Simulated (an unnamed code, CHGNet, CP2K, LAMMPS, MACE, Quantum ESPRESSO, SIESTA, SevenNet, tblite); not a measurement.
# Mg2+ TFSI- in gamma-butyrolactone at 370 K (110 atoms) in SIESTA, part 2 of 2

Aim: run Mg2+ TFSI- in gamma-butyrolactone at 370 K (110 atoms) in SIESTA and see how near its forces come to a plane-wave reference.

Program: SIESTA 5.4.2; the method stands at each step. Banners, paths, timers and routine set-up lines are dropped from the logs unmarked, and long logs keep their key lines alone; longer cuts are marked. The potentials were converted by us to PSML.

So far. Step 2 (PBE, DZP, shift 0.01 Ry, mesh 500 Ry): Forces lie 31 % from the reference's. Step 3 (PBE, SZP, shift 0.01 Ry, mesh 500 Ry): Against the first run (31 %), the force difference from the reference is 109 %, with 868 basis functions against 1230: the smaller basis costs accuracy.

## (4) PBE, DZP, shift 0.02 Ry, mesh 500 Ry

Method: Kohn-Sham DFT, PBE, PseudoDojo 0.4.1 norm-conserving pseudopotentials (converted to PSML), numerical atomic orbitals (DZP), diagonalisation.

File input.fdf:

```
SystemLabel cell
NumberOfAtoms 110
NumberOfSpecies 7
%block ChemicalSpeciesLabel
  1 7 N
  2 16 S
  3 8 O
  4 6 C
  5 9 F
  6 1 H
  7 12 Mg
%endblock ChemicalSpeciesLabel
LatticeConstant 1.0 Ang
%block LatticeVectors
  11.53383 0.00000 0.00000
  0.00000 11.53383 0.00000
  0.00000 0.00000 11.53383
%endblock LatticeVectors
PAO.BasisSize DZP
PAO.EnergyShift 0.02 Ry
XC.Functional GGA
XC.Authors PBE
MeshCutoff 500 Ry
%block kgrid_Monkhorst_Pack
  1 0 0 0.0
  0 1 0 0.0
  0 0 1 0.0
%endblock kgrid_Monkhorst_Pack
SolutionMethod diagon
OccupationFunction FD
ElectronicTemperature 580 K
SCF.Mixer.Method Pulay
SCF.Mixer.Weight 0.15
SCF.Mixer.History 8
SCF.Mix Hamiltonian
MaxSCFIterations 300
SCF.DM.Tolerance 1e-04
SCF.H.Tolerance 1.0e-3 eV
WriteForces T
Write.HirshfeldPop T
Write.VoronoiPop T
Write.DM F
Write.H F
XML.Write F
AtomicCoordinatesFormat Fractional
%block AtomicCoordinatesAndAtomicSpecies
[... 110 atom lines left out: the same atoms as in the first run ...]
%endblock AtomicCoordinatesAndAtomicSpecies
```

The run is started by

```sh
$ OMP_NUM_THREADS=1 mpirun -np 2 siesta < input.fdf > output.txt
```

Output:

```text
Version         : 5.4.2
reinit: System Name:
reinit: System Label: cell
initatom: Reading input for the pseudopotentials and atomic orbitals ----------
Species number:   1 Atomic number:    7 Label: N
Species number:   2 Atomic number:   16 Label: S
Species number:   3 Atomic number:    8 Label: O
Species number:   4 Atomic number:    6 Label: C
Species number:   5 Atomic number:    9 Label: F
Species number:   6 Atomic number:    1 Label: H
Species number:   7 Atomic number:   12 Label: Mg
Ground state valence configuration (from tables):   2s02  2p03  3d00  4f00
Ground state valence configuration (from tables):   3s02  3p04  3d00  4f00
Ground state valence configuration (from tables):   2s02  2p04  3d00  4f00
[... lines left out ...]
        iscf     Eharris(eV)        E_KS(eV)     FreeEng(eV)     dDmax    Ef(eV) dHmax(eV)
[... lines left out ...]
SCF Convergence by DM+H criterion
[... lines left out ...]
SCF cycle converged after 13 iterations
[... lines left out ...]
   Max    5.434850
[... lines left out ...]
   Max    5.434850    constrained
Stress tensor Voigt[x,y,z,yz,xz,xy] (kbar):      -11.25       -0.49      -10.33        4.60       -6.86        1.14
[... lines left out ...]
siesta: FreeEng =    -37883.920324
[... lines left out ...]
siesta:         Fermi =      -3.046173
[... lines left out ...]
siesta:           0.00459176          0.00474291  eV/Ang**3
siesta:           7.35681320          7.59897716  kBar
    Orbital volume contribution        =          21.442073 eV
    (Free)E + p_basis*V_orbitals       =      -37862.478251 eV
    (Free)Eharris+ p_basis*V_orbitals  =      -37862.478251 eV
Hirshfeld Atomic Populations:
Atom #   charge [q] valence [e]  Species
     1    -0.226851    5.226851  N
     2     0.362906    5.637094  S
     3    -0.182785    6.182785  O
     4    -0.262453    6.262453  O
     5     0.153437    3.846563  C
     6    -0.069911    7.069911  F
     7    -0.061340    7.061340  F
     8    -0.068884    7.068884  F
     9     0.313638    5.686362  S
    10    -0.278334    6.278334  O
[...]
12     0.153288    3.846712  C
[...]
16    -0.212875    5.212875  N
    17     0.405428    5.594572  S
[...]
20     0.181001    3.818999  C
[...]
31    -0.210857    5.210857  N
[...]
67     0.024905    0.975095  H
    68     0.032588    0.967412  H
    69     0.017152    0.982848  H
[...]
109     0.366189    9.633811  Mg
   110     0.344777    9.655223  Mg
--------------------
 Total    -0.000003
Voronoi Atomic Populations:
Atom #   charge [q] valence [e]  Species
[...]
31    -0.270644    5.270644  N
[...]
46    -0.287935    5.287935  N
    47     0.528333    5.471667  S
[...]
54     0.517842    5.482158  S
[...]
59    -0.037257    7.037257  F
    60    -0.086862    7.086862  F
[...]
97    -0.173968    6.173968  O
[...]
100     0.033641    3.966359  C
   101     0.099406    3.900594  C
   102    -0.025501    6.025501  O
[...]
107     0.010048    0.989952  H
   108     0.000501    0.999499  H
   109     0.451965    9.548035  Mg
   110     0.429243    9.570757  Mg
--------------------
 Total    -0.000003
```

Against the reference:

```
r.m.s. force component                           : 1.321 eV/Å
r.m.s. difference of force components            : 333.8 meV/Å
longest difference of force vectors              : 1295 meV/Å
force difference over r.m.s. force               : 27.03 %
slope of forces against the reference's          : 1.036
correlation of force components                  : 0.9681
gap (highest filled to lowest empty level) : 2.693 eV
gap difference                                   : -0.9598 eV
pressure                                         : 0.7357 GPa
pressure difference                              : -2.46 GPa
```

This run lies far from the reference in forces at the same functional.

Against the first run (31 %), the force difference from the reference is 27 %: tighter orbitals come nearer here, likely by a cancellation of errors.

## (5) PBE, DZ, shift 0.01 Ry, mesh 500 Ry

Method: Kohn-Sham DFT, PBE, PseudoDojo 0.4.1 norm-conserving pseudopotentials (converted to PSML), numerical atomic orbitals (DZ), diagonalisation.

input.fdf, as its differences from that of step 4:

```diff
@@ -18,4 +18,4 @@
 %endblock LatticeVectors
-PAO.BasisSize DZP
-PAO.EnergyShift 0.02 Ry
+PAO.BasisSize DZ
+PAO.EnergyShift 0.01 Ry
 XC.Functional GGA
```

Output:

```text
Version         : 5.4.2
reinit: System Name:
reinit: System Label: cell
initatom: Reading input for the pseudopotentials and atomic orbitals ----------
Species number:   1 Atomic number:    7 Label: N
Species number:   2 Atomic number:   16 Label: S
Species number:   3 Atomic number:    8 Label: O
Species number:   4 Atomic number:    6 Label: C
Species number:   5 Atomic number:    9 Label: F
Species number:   6 Atomic number:    1 Label: H
Species number:   7 Atomic number:   12 Label: Mg
Ground state valence configuration (from tables):   2s02  2p03  3d00  4f00
[... lines left out ...]
SCF Convergence by DM+H criterion
[... lines left out ...]
SCF cycle converged after 14 iterations
[... lines left out ...]
   Max   13.609667
[... lines left out ...]
   Max   13.609667    constrained
Stress tensor Voigt[x,y,z,yz,xz,xy] (kbar):     -200.96     -153.60     -203.89        5.54       -1.49       -7.35
[... lines left out ...]
siesta: FreeEng =    -37806.931007
[... lines left out ...]
siesta:         Fermi =      -3.890989
[... lines left out ...]
siesta:         186.14853731        126.99146095  kBar
[... lines left out ...]
     7    -0.071645    7.071645  F
     8    -0.078040    7.078040  F
     9     0.540661    5.459339  S
    10    -0.361957    6.361957  O
[...]
12     0.191943    3.808057  C
[...]
16    -0.337495    5.337495  N
    17     0.656607    5.343393  S
[...]
20     0.219445    3.780555  C
[...]
31    -0.318124    5.318124  N
[...]
67     0.031102    0.968898  H
    68     0.039227    0.960773  H
    69     0.020427    0.979573  H
[...]
109     0.413107    9.586893  Mg
   110     0.366163    9.633837  Mg
--------------------
 Total     0.000004
Voronoi Atomic Populations:
Atom #   charge [q] valence [e]  Species
[...]
31    -0.325379    5.325379  N
[...]
46    -0.343653    5.343653  N
    47     0.643643    5.356357  S
[...]
54     0.629575    5.370425  S
[...]
59    -0.036698    7.036698  F
    60    -0.086415    7.086415  F
[...]
97    -0.181895    6.181895  O
[...]
100    -0.022250    4.022250  C
   101     0.047848    3.952152  C
   102    -0.044692    6.044692  O
[...]
107     0.037141    0.962859  H
   108     0.029751    0.970249  H
   109     0.496077    9.503923  Mg
   110     0.467897    9.532103  Mg
--------------------
 Total     0.000005
```

Against the reference:

| Property | Result |
| --- | --- |
| r.m.s. force component | 2.926 eV/Å |
| r.m.s. difference of force components | 2704 meV/Å |
| longest difference of force vectors | 11640 meV/Å |
| force difference over r.m.s. force | 219 % |
| slope of forces against the reference's | 0.9107 |
| correlation of force components | 0.3843 |
| gap (highest filled to lowest empty level) | 3.304 eV |
| gap difference | -0.349 eV |
| pressure | 18.61 GPa |
| pressure difference | 15.42 GPa |

This is a coarse setting, run to see what it loses.

Against the first run (31 %), the force difference from the reference is 219 %, with 732 basis functions against 1230: the smaller basis costs accuracy.

## (6) Another try, on a changed input

input.fdf, as its differences from that of step 5:

```diff
@@ -18,4 +18,4 @@
 %endblock LatticeVectors
-PAO.BasisSize DZ
-PAO.EnergyShift 0.01 Ry
+PAO.BasisSize DZP
+PAO.EnergyShift 0.3 Ry
 XC.Functional GGA
@@ -35,3 +35,3 @@
 SCF.Mix Hamiltonian
-MaxSCFIterations 300
+MaxSCFIterations 60
 SCF.DM.Tolerance 1e-04
```

Output:

```text
Version         : 5.4.2
reinit: System Name:
reinit: System Label: cell
initatom: Reading input for the pseudopotentials and atomic orbitals ----------
Species number:   1 Atomic number:    7 Label: N
Species number:   2 Atomic number:   16 Label: S
Species number:   3 Atomic number:    8 Label: O
Species number:   4 Atomic number:    6 Label: C
[... lines left out ...]
SCF Convergence by DM+H criterion
[... lines left out ...]
SCF cycle converged after 29 iterations
[... lines left out ...]
   Max   19.138108
[... lines left out ...]
   Max   19.138108    constrained
Stress tensor Voigt[x,y,z,yz,xz,xy] (kbar):      733.79      623.17      727.20        0.99      -49.35       36.68
[... lines left out ...]
siesta: FreeEng =    -36157.353844
[... lines left out ...]
siesta:         Fermi =       8.877969
[... lines left out ...]
siesta:        -694.72042698       -691.56892387  kBar
[... lines left out ...]
    67    -0.069992    1.069992  H
    68    -0.080177    1.080177  H
    69    -0.065639    1.065639  H
[...]
109    -0.094636   10.094636  Mg
   110    -0.102154   10.102154  Mg
--------------------
 Total     0.000095
Voronoi Atomic Populations:
Atom #   charge [q] valence [e]  Species
[...]
31    -0.342524    5.342524  N
[...]
46    -0.369278    5.369278  N
    47     0.522038    5.477962  S
[...]
54     0.519857    5.480143  S
[...]
59     0.012774    6.987226  F
    60    -0.031333    7.031333  F
[...]
97    -0.006546    6.006546  O
[...]
100     0.290560    3.709440  C
   101     0.306996    3.693004  C
   102     0.066345    5.933655  O
[...]
107    -0.121470    1.121470  H
   108    -0.132285    1.132285  H
   109     0.201906    9.798094  Mg
   110     0.208242    9.791758  Mg
--------------------
 Total     0.000094
```

The run converged all the same. The fault in the input: orbitals confined far too tightly (energy shift 0.3 Ry).

Against the reference:

- r.m.s. difference of force components: 7140 meV/Å
- longest difference of force vectors: 20800 meV/Å
- force difference over r.m.s. force: 578.3 %
- slope of forces against the reference's: 2.405
- correlation of force components: 0.394

## (7) All runs compared

Differences are against the plane-wave reference, forces as r.m.s. over components; share is that over the reference's r.m.s. force, slope the least-squares factor from reference forces to these. Total energies of different programs have different zeros and aren't compared.

| run | Δ force, r.m.s. (meV/Å) | share (%) | slope | Δ pressure (GPa) | Δ gap (eV) | cores |
| --- | --- | --- | --- | --- | --- | --- |
| reference | - | - | - | - | - | 4 |
| SIESTA PBE, DZP, shift 0.01 Ry, mesh 500 Ry | 381 | 30.9 | 0.986 | 0.512 | -0.571 | 2 |
| SIESTA PBE, SZP, shift 0.01 Ry, mesh 500 Ry (coarse) | 1346 | 109 | 0.846 | 8.50 | -1.62 | 2 |
| SIESTA PBE, DZP, shift 0.02 Ry, mesh 500 Ry | 334 | 27.0 | 1.036 | -2.46 | -0.960 | 2 |
| SIESTA PBE, DZ, shift 0.01 Ry, mesh 500 Ry (coarse) | 2704 | 219 | 0.911 | 15.4 | -0.349 | 2 |

Rows marked coarse were listed beforehand as settings not expected to be converged; some can still land near the reference.

Mean charges by element (e), by run and scheme:

| run | scheme | N | S | O | C | F | H |
| --- | --- | --- | --- | --- | --- | --- | --- |
| reference | Löwdin | -0.85 | +2.21 | -0.62 | +0.21 | -0.21 | +0.21 |
| SIESTA PBE, DZP, shift 0.01 Ry, mesh 500 Ry | Hirshfeld | -0.22 | +0.38 | -0.18 | +0.09 | -0.06 | +0.03 |
| SIESTA PBE, DZP, shift 0.02 Ry, mesh 500 Ry | Hirshfeld | -0.22 | +0.37 | -0.17 | +0.09 | -0.05 | +0.03 |

The reference's Löwdin charges lack the electrons that the projection spills, 0.069 e an atom on average.

## (8) Summary of results

```json
{"nearest in forces": "SIESTA PBE, DZP, shift 0.02 Ry, mesh 500 Ry, 27 %"}
```

The PBE runs in local orbitals, coarse settings apart, differ by 27 % (SIESTA PBE, DZP, shift 0.02 Ry, mesh 500 Ry) to 31 % (SIESTA PBE, DZP, shift 0.01 Ry, mesh 500 Ry); basis, grid and potentials can all enter. Runs with settings chosen to be coarse differ by 109 % (SIESTA PBE, SZP, shift 0.01 Ry, mesh 500 Ry) to 219 % (SIESTA PBE, DZ, shift 0.01 Ry, mesh 500 Ry), their programs' other errors included. At the same functional, gaps differ from the reference's 3.65 eV by between -1.62 and -0.35 eV. In pressure, SIESTA PBE, DZ, shift 0.01 Ry, mesh 500 Ry misses by +15.4 GPa, at the same functional. Charges hang on scheme and program or settings: among these rows the mean for S runs from +0.37 to +2.21 e. With short bonds to hydrogen, sets of potentials differ among themselves by several per cent in forces even at converged cutoffs, so the reference isn't exact here either. The network of contacts between molecules at the start is that of the classical potential that made the cell, and needn't be the one that DFT or experiment would give. The reference's PBE has no dispersion term, which matters for the binding between molecules or layers. The density was typed from a rule of thumb and may lie off the real one at this temperature. The electronic-structure runs sample only Γ, in a cell whose shortest periodic width is 12 Å.

[Also dropped from logs without a mark: logging warnings of Python, and SIESTA's first energy breakdown and zero terms.]

[Logs are printed without paths, hosts, clocks, repeated set-up lines and the standing remarks that a program may print on its own settings, such as how far it seeks lower states.]

[Hosts, paths, dates, database ids (printed as entryN), source tags and the programs' standing remarks are cut or masked in the printed files.]

[This study's Quantum ESPRESSO runs used version 7.5.]
